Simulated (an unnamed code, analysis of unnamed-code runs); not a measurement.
# Na3BrO (Pm-3m), nudged elastic band: V_Na hop (4.5 Å) (q = −1)

How high is the barrier when Na changes place in Na3BrO (Pm-3m)? The case: V_Na hop (4.5 Å), charge −1, in a cell of 60 host atoms with 1 Na taken out.

Method: plane-wave PAW DFT, PBEsol; nudged elastic band between two relaxed defect structures at fixed charge in a uniform background, in the unnamed code.

### Step 1. The starting structure

The cell holds 59 atoms: 35 Na, 12 Br and 12 O. Its edges and angles: a = 10.156 Å, b = 12.847 Å, c = 9.084 Å, α = 90.0°, β = 90.0°, γ = 108.4°. It derives from Na3BrO (space group Pm-3m). Nearest the centre at fractional (0.833, 0.333, 0.500): Br54 at 2.27 Å, Na22 at 2.27 Å, Na18 at 2.27 Å, Na3 at 2.27 Å, Br26 at 2.27 Å, O29 at 3.21 Å, O15 at 3.21 Å, O13 at 3.21 Å. The cell carries charge −1.

The cell's shortest repeat is 9.1 Å.

### Step 2. Relaxation of the start point, charge −1

The ends come first: from an unrelaxed start the top is counted from too high an energy, and the barrier comes out too low. Small random displacements break the symmetry of the ideal sites, so that the defect can distort if it gains by it. The charge of −1 is set by the electron count, and a uniform background keeps the cell neutral.

Contents of qm1.start/input.yaml:

```yaml
crystal:
  lattice:
    - [9.08406471, 4.54203236, 0.0]
    - [-9.08406471, 9.08406471, 0.0]
    - [0.0, 0.0, 9.08406471]
  atoms:
    - { symbol: Na, position: [0.16666667, 0.16666667, 0.25] }
    - { symbol: Na, position: [0.5, 0.0, 0.25] }
    - { symbol: Na, position: [0.83333333, 0.33333333, 0.25] }
    - { symbol: Na, position: [0.16666667, 0.41666667, 0.25] }
    - { symbol: Na, position: [0.5, 0.25, 0.25] }
    - { symbol: Na, position: [0.83333333, 0.08333333, 0.25] }
    - { symbol: Na, position: [0.0, 0.25, 0.0] }
    - { symbol: Na, position: [0.33333333, 0.08333333, 0.0] }
    - { symbol: Na, position: [0.66666667, 0.41666667, 0.0] }
    - { symbol: Br, position: [0.0, 0.0, 0.0] }
    - { symbol: Br, position: [0.33333333, 0.33333333, 0.0] }
    - { symbol: Br, position: [0.66666667, 0.16666667, 0.0] }
    - { symbol: O, position: [0.0, 0.25, 0.25] }
    - { symbol: O, position: [0.33333333, 0.08333333, 0.25] }
    - { symbol: O, position: [0.66666667, 0.41666667, 0.25] }
    - { symbol: Na, position: [0.16666667, 0.16666667, 0.75] }
    - { symbol: Na, position: [0.5, 0.0, 0.75] }
    - { symbol: Na, position: [0.83333333, 0.33333333, 0.75] }
    - { symbol: Na, position: [0.16666667, 0.41666667, 0.75] }
    - { symbol: Na, position: [0.5, 0.25, 0.75] }
    - { symbol: Na, position: [0.83333333, 0.08333333, 0.75] }
    - { symbol: Na, position: [0.0, 0.25, 0.5] }
    - { symbol: Na, position: [0.33333333, 0.08333333, 0.5] }
    - { symbol: Br, position: [0.0, 0.0, 0.5] }
    - { symbol: Br, position: [0.33333333, 0.33333333, 0.5] }
    - { symbol: Br, position: [0.66666667, 0.16666667, 0.5] }
    - { symbol: O, position: [0.0, 0.25, 0.75] }
    - { symbol: O, position: [0.33333333, 0.08333333, 0.75] }
    - { symbol: O, position: [0.66666667, 0.41666667, 0.75] }
    - { symbol: Na, position: [0.16666667, 0.66666667, 0.25] }
    - { symbol: Na, position: [0.5, 0.5, 0.25] }
    - { symbol: Na, position: [0.83333333, 0.83333333, 0.25] }
    - { symbol: Na, position: [0.16666667, 0.91666667, 0.25] }
    - { symbol: Na, position: [0.5, 0.75, 0.25] }
    - { symbol: Na, position: [0.83333333, 0.58333333, 0.25] }
    - { symbol: Na, position: [0.0, 0.75, 0.0] }
    - { symbol: Na, position: [0.33333333, 0.58333333, 0.0] }
    - { symbol: Na, position: [0.66666667, 0.91666667, 0.0] }
    - { symbol: Br, position: [0.0, 0.5, 0.0] }
    - { symbol: Br, position: [0.33333333, 0.83333333, 0.0] }
    - { symbol: Br, position: [0.66666667, 0.66666667, 0.0] }
    - { symbol: O, position: [0.0, 0.75, 0.25] }
    - { symbol: O, position: [0.33333333, 0.58333333, 0.25] }
    - { symbol: O, position: [0.66666667, 0.91666667, 0.25] }
    - { symbol: Na, position: [0.16666667, 0.66666667, 0.75] }
    - { symbol: Na, position: [0.5, 0.5, 0.75] }
    - { symbol: Na, position: [0.83333333, 0.83333333, 0.75] }
    - { symbol: Na, position: [0.16666667, 0.91666667, 0.75] }
    - { symbol: Na, position: [0.5, 0.75, 0.75] }
    - { symbol: Na, position: [0.83333333, 0.58333333, 0.75] }
    - { symbol: Na, position: [0.0, 0.75, 0.5] }
    - { symbol: Na, position: [0.33333333, 0.58333333, 0.5] }
    - { symbol: Na, position: [0.66666667, 0.91666667, 0.5] }
    - { symbol: Br, position: [0.0, 0.5, 0.5] }
    - { symbol: Br, position: [0.33333333, 0.83333333, 0.5] }
    - { symbol: Br, position: [0.66666667, 0.66666667, 0.5] }
    - { symbol: O, position: [0.0, 0.75, 0.75] }
    - { symbol: O, position: [0.33333333, 0.58333333, 0.75] }
    - { symbol: O, position: [0.66666667, 0.91666667, 0.75] }
total_charge: -1
basis:
  ecutwfc: 420
  xc_grid: 2
hamiltonian:
  xc: pbesol
kpoints:
  mp_grid: { grid: [1, 1, 1], shift: [0.25, 0.25, 0.25] }
scf:
  occupations: { method: fixed }
  max_iter: 100
output:
  forces: true
relax:
  f_tol: 0.02
  max_steps: 70
  random_displacement: { amplitude: 0.03, seed: 4570 }
```

Launch:

```sh
$ dft run input.yaml --threads 32 --pin off --max-ram 84787MiB --backend cuda --events-out ev --progress --plain --runs-dir out --max-vram 78GiB
```

The log of the run:

```text
[...]
Engine: dft, aarch64-unknown-linux-gnu
[...]
Pseudopotential: Na, paw, valence charge 9, recommended cutoff 420 eV (normal), Na.paw
Pseudopotential: Br, paw, valence charge 7, recommended cutoff 420 eV (normal), Br.paw
Pseudopotential: O, paw, valence charge 6, recommended cutoff 420 eV (normal), O.paw
Functional definition: PBEsol
[...]
Crystal: 59 atoms, lattice volume = 1124.429 Å³
Basis set: ecut = 420 eV, 22007 PW (Γ), exchange–correlation on 144×180×128 points (8 copies of the dense FFT grid, shifted against one another)
Bands: 295, of which v1, the nominal top of the filled ones, is band 236 counted from 1 (235 counted from 0)
[...]
k-points: 1
[...]
SCF iter   2: F=—  HF=-91268.761190 eV  |F-HF|=—  |Δ(HF+E_count)|=   3.02e-1  Δρ=4.16e-3  dr2=1.92e-1  ethr=1.96e-4  ⟨swp⟩=3.0  Hψ=553  notcnv=0  defer=57
[...]
SCF 1 converged in 9 iterations: F = -91268.709295 eV  dr2 = 9.52e-7
[...]
relax step   1: F+E_penalty+E_count = -91268.70929465 eV  Δ(F+E_penalty+E_count) = +0.000e0 eV  max|allowed force component| = 1.000e0 eV/Å  Δτ_max = 0.0000 Å  (9 SCF iters, dr2 threshold 1.00e-5 eV,  [...]
[...]
SCF iter   2: F=—  HF=-91269.289070 eV  |F-HF|=—  |Δ(HF+E_count)|=   1.85e-1  Δρ=4.06e-3  dr2=1.50e-1  ethr=1.37e-4  ⟨swp⟩=2.0  Hψ=316  notcnv=0  defer=57
[...]
SCF iter   7: F=-91269.235810 eV  HF=-91269.235810 eV  |F-HF|=2.07e-8  |Δ(HF+E_count)|=   1.18e-6  Δρ=2.62e-5  dr2=8.26e-6  ethr=1.32e-8  ⟨swp⟩=4.0  Hψ=741  notcnv=0
[...]
SCF 5 converged in 7 iterations: F = -91269.380122 eV  dr2 = 6.01e-8
relax step   5: F+E_penalty+E_count = -91269.38012220 eV  Δ(F+E_penalty+E_count) = -5.744e-3 eV  max|allowed force component| = 1.624e-2 eV/Å  Δτ_max = 0.0355 Å  (7 SCF iters, accepted)
SCF converged after 7 iterations
[...]
```

Run time: 3.5 s. Hardware: 1 × NVIDIA GB200 with 32 threads of Arm Neoverse V2, shared host; peak memory 1.4 GiB; 12 s of CPU time.

Step by step:

| step | energy less that of the first step (eV) | largest force component (eV/Å) |
| --- | --- | --- |
| 1 | 0.0000 | 1.0003 |
| 2 | -0.5265 | 0.2997 |
| 3 | -0.6268 | 0.0699 |
| 4 | -0.6651 | 0.0549 |
| 5 | -0.6708 | 0.0162 |

The atoms that moved most (Å, from the sites as typed, ahead of the random displacement):

| atom | dx | dy | dz | length |
| --- | --- | --- | --- | --- |
| Na5 | -0.007 | 0.070 | 0.203 | 0.215 |
| Na20 | -0.006 | 0.070 | -0.202 | 0.214 |
| Na3 | -0.076 | -0.006 | 0.194 | 0.208 |
| Na35 | 0.008 | -0.068 | 0.196 | 0.208 |
| Na46 | 0.076 | 0.000 | -0.192 | 0.207 |
| Na50 | 0.007 | -0.068 | -0.195 | 0.206 |
| Na31 | 0.075 | -0.003 | 0.191 | 0.206 |
| Na18 | -0.075 | -0.003 | -0.191 | 0.205 |

Neighbours of Na22 at the end:

| atom | distance (Å) |
| --- | --- |
| O27 | 2.264 |
| O13 | 2.264 |
| Br25 | 3.039 |
| Na3 | 3.174 |
| Na18 | 3.175 |
| Br24 | 3.189 |
| Na16 | 3.198 |
| Na1 | 3.198 |
| Na4 | 3.223 |
| Na19 | 3.223 |
| Na21 | 3.227 |
| Na6 | 3.227 |

Read from the output:

```yaml
free_energy: -91269.3801 eV
r_m_s_move_of_the_farther_half_of_the_atoms: 0.07282 Å
largest_move_from_the_ideal_geometry_of_this_structure_a_common_shift_of_the_far_atoms_taken_out: 0.2143 Å
```

The relaxation gained 0.671 eV and ended with a largest force component of 0.016 eV/Å.

### Step 3. Relaxation of the end point, charge −1

The end point is relaxed in the same cell and settings, so that the two energies compare. Atoms more than 3.2 Å from the middle of the hop start where the first relaxation left them, the nearer ones on or close to their ideal places, with small random displacements.

Contents of qm1.end/input.yaml:

```yaml
crystal:
  lattice:
    - [9.08406471, 4.54203236, 0.0]
    - [-9.08406471, 9.08406471, 0.0]
    - [0.0, 0.0, 9.08406471]
  atoms:
    - { symbol: Na, position: [0.16606016, 0.16960719, 0.24376253] }
    - { symbol: Na, position: [0.50067668, 0.00223274, 0.2495685] }
    - { symbol: Na, position: [0.83333333, 0.33333333, 0.25] }
[... 1 atom line left out ...]
    - { symbol: Na, position: [0.50446745, 0.25593689, 0.27233339] }
[... 7 atom lines left out ...]
    - { symbol: O, position: [-0.00414161, 0.25136576, 0.2510385] }
[... 1 atom line left out ...]
    - { symbol: O, position: [0.66654129, 0.41726786, 0.23839314] }
[... 2 atom lines left out ...]
    - { symbol: Na, position: [0.83333333, 0.33333333, 0.75] }
[... 1 atom line left out ...]
    - { symbol: Na, position: [0.50451611, 0.25593389, 0.72775758] }
[... 1 atom line left out ...]
    - { symbol: Na, position: [-0.333333, 0.416667, 0.5] }
[... 3 atom lines left out ...]
    - { symbol: Br, position: [0.66666667, 0.16666667, 0.5] }
    - { symbol: O, position: [-0.00401934, 0.25132027, 0.74894975] }
[... 1 atom line left out ...]
    - { symbol: O, position: [0.66658985, 0.41728512, 0.76180139] }
[... 5 atom lines left out ...]
    - { symbol: Na, position: [0.82876386, 0.57866496, 0.27158496] }
[... 18 atom lines left out ...]
    - { symbol: Br, position: [0.0, 0.5, 0.5] }
[... 4 atom lines left out ...]
    - { symbol: O, position: [0.66651908, 0.91718181, 0.75015367] }
total_charge: -1
basis:
  ecutwfc: 420
  xc_grid: 2
hamiltonian:
  xc: pbesol
kpoints:
  mp_grid: { grid: [1, 1, 1], shift: [0.25, 0.25, 0.25] }
scf:
  occupations: { method: fixed }
  max_iter: 100
output:
  forces: true
relax:
  f_tol: 0.02
  max_steps: 70
  random_displacement: { amplitude: 0.01, seed: 4570 }
```

The log of the run:

```text
[...]
Crystal: 59 atoms, lattice volume = 1124.429 Å³
Basis set: ecut = 420 eV, 22007 PW (Γ), exchange–correlation on 144×180×128 points (8 copies of the dense FFT grid, shifted against one another)
Bands: 295, of which v1, the nominal top of the filled ones, is band 236 counted from 1 (235 counted from 0)
[...]
k-points: 1
[...]
SCF iter   2: F=—  HF=-91268.372990 eV  |F-HF|=—  |Δ(HF+E_count)|=   2.98e-1  Δρ=4.07e-3  dr2=1.86e-1  ethr=1.91e-4  ⟨swp⟩=3.0  Hψ=553  notcnv=0  defer=57
[...]
SCF 1 converged in 8 iterations: F = -91268.323313 eV  dr2 = 8.92e-6
[...]
relax step   1: F+E_penalty+E_count = -91268.32331298 eV  Δ(F+E_penalty+E_count) = +0.000e0 eV  max|allowed force component| = 9.515e-1 eV/Å  Δτ_max = 0.0000 Å  (8 SCF iters, dr2 threshold 1.00e-5 eV, [...]
[...]
SCF 5 converged in 3 iterations: F = -91269.379823 eV  dr2 = 3.97e-8
relax step   5: F+E_penalty+E_count = -91269.37982323 eV  Δ(F+E_penalty+E_count) = -1.125e-8 eV  max|allowed force component| = 1.994e-2 eV/Å  Δτ_max = 0.0000 Å  (3 SCF iters, accepted)
SCF converged after 3 iterations
[...]
```

Elapsed: 2.7 s, on 1 × NVIDIA GB200 with 32 threads; peak memory 1.5 GiB.

Relaxation path:

| step | energy less that of the first step (eV) | largest force component (eV/Å) |
| --- | --- | --- |
| 1 | 0.0000 | 0.9515 |
| 2 | -0.7204 | 0.4863 |
| 3 | -1.0378 | 0.1001 |
| 4 | -1.0565 | 0.0200 |
| 5 | -1.0565 | 0.0199 |

The atoms that moved most (Å, from the sites as typed, ahead of the random displacement):

| atom | dx | dy | dz | length |
| --- | --- | --- | --- | --- |
| Br25 | 0.165 | 0.200 | 0.000 | 0.259 |
| Na16 | -0.051 | -0.021 | -0.245 | 0.251 |
| Na1 | -0.050 | -0.023 | 0.245 | 0.251 |
| Na31 | -0.052 | -0.017 | -0.243 | 0.249 |
| Na46 | -0.053 | -0.019 | 0.242 | 0.249 |
| Na37 | -0.157 | -0.171 | 0.000 | 0.233 |
| Na5 | 0.004 | -0.069 | -0.222 | 0.233 |
| Na21 | 0.022 | 0.071 | -0.220 | 0.232 |

Neighbours of Na22 at the end:

| atom | distance (Å) |
| --- | --- |
| O15 | 2.263 |
| O29 | 2.264 |
| Br25 | 3.045 |
| Na3 | 3.171 |
| Na18 | 3.171 |
| Br56 | 3.191 |
| Na46 | 3.196 |
| Na31 | 3.197 |
| Na20 | 3.217 |
| Na5 | 3.219 |
| Na35 | 3.227 |
| Na50 | 3.229 |
| Br26 | 3.248 |

Numbers from this step:

* free energy: -91269.3798 eV
* r.m.s. move of the farther half of the atoms: 0.07961 Å
* largest move from the ideal geometry of this structure, a common shift of the far atoms taken out: 0.2179 Å

The relaxation gained 1.057 eV and ended with a largest force component of 0.020 eV/Å. The end lies within 1 meV of the start.

[end of part 1 of 3]

[Logs are printed without paths, hosts, clocks, repeated set-up lines and the standing remarks that a program may print on its own settings, such as how far it seeks lower states.]

[Hosts, paths, dates, database ids (printed as entryN), source tags and the programs' standing remarks are cut or masked in the printed files.]
